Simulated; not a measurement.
## Random hcp alloy of Ti and Zr (64 atoms): a reference run and its variants

The cell holds 64 atoms: 13 Ti and 51 Zr. Cell: a = 12.700 Å, b = 12.700 Å, c = 10.106 Å, α = 90.0°, β = 90.0°, γ = 120.0°. It derives from Ti (hcp) and Zr, repeated 4×4×2. Hcp Ti, 4 x 4 x 2 conventional cells, 51 of 64 Ti sites given to Zr at random (x = 0.797), lattice by Vegard's rule (a = 3.175 Å, c = 5.053 Å); every coordinate displaced by a Gaussian of 0.05 Å.

Geometry: as built.

Reference run: Kohn-Sham DFT, PBE, PAW (set soft_2), plane waves, cutoff 420 eV, k-mesh 2×2×2, fermi-dirac smearing of 0.1 eV.

- r.m.s. force component: 0.4563 eV/Å
- pressure: 1.4 GPa
- spacing of highest filled and lowest empty level: 0.0111 eV
- SCF cycles: 8
- time: 5.2 min on 4 threads of Arm Neoverse V2, shared host

Q: Estimate how much each variant changes the results, and its time and memory.
- support functions low
- functional RPBE
- Γ point alone
- dispersion D4
- cutoff 200 eV

Each row is set against the plane-wave reference (Kohn-Sham DFT, PBE, PAW (set soft_2), plane waves; r.m.s. force component 0.456 eV/Å). Energies are set beside the reference only for runs with its functional, potentials and electron count. The program adds a Pulay correction for the finite basis to its stress, so pressure follows the cutoff otherwise than in a code without one. Times are for 4 threads of Arm Neoverse V2, shared host. The reference's time includes the DOS, ELF and grids, which some other runs skip.

| run | Δ force, r.m.s. (meV/Å) | share of r.m.s. force (%) | Δ energy (meV/atom) | Δ pressure (GPa) | cycles | time | host memory (GiB) |
| --- | --- | --- | --- | --- | --- | --- | --- |
| reference | - | - | - | - | 8 | 5.2 min | 5.5 |
| support functions low | 2.26 | 0.495 | -0.333 | 0.007 | 9 | 2.8 min | 3.7 |
| functional RPBE | 13.3 | 2.92 | - | 2.36 | 8 | 5 min | 5.5 |
| Γ point alone | 55.8 | 12.2 | 26.3 | 0.163 | 8 | 29 s | 2.1 |
| dispersion D4 | 0.915 | 0.201 | - | -1.48 | 8 | 4.7 min | 5.5 |
| cutoff 200 eV | 71.7 | 15.7 | 2026 | -1.69 | 11 | 1.8 min | 5.5 |

Among the changes of functional, dispersion, potentials or spin set against this reference, functional RPBE moves the forces most, by 13 meV/Å r.m.s. (2.9 %). Among numerical settings the force difference runs from 2.3 meV/Å (support functions low) to 72 meV/Å (cutoff 200 eV). Differences between support functions and plane waves include what basis error the plane-wave run still has. 

[Hosts, paths, dates, database ids (printed as entryN), source tags and the programs' standing remarks are cut or masked in the printed files.]
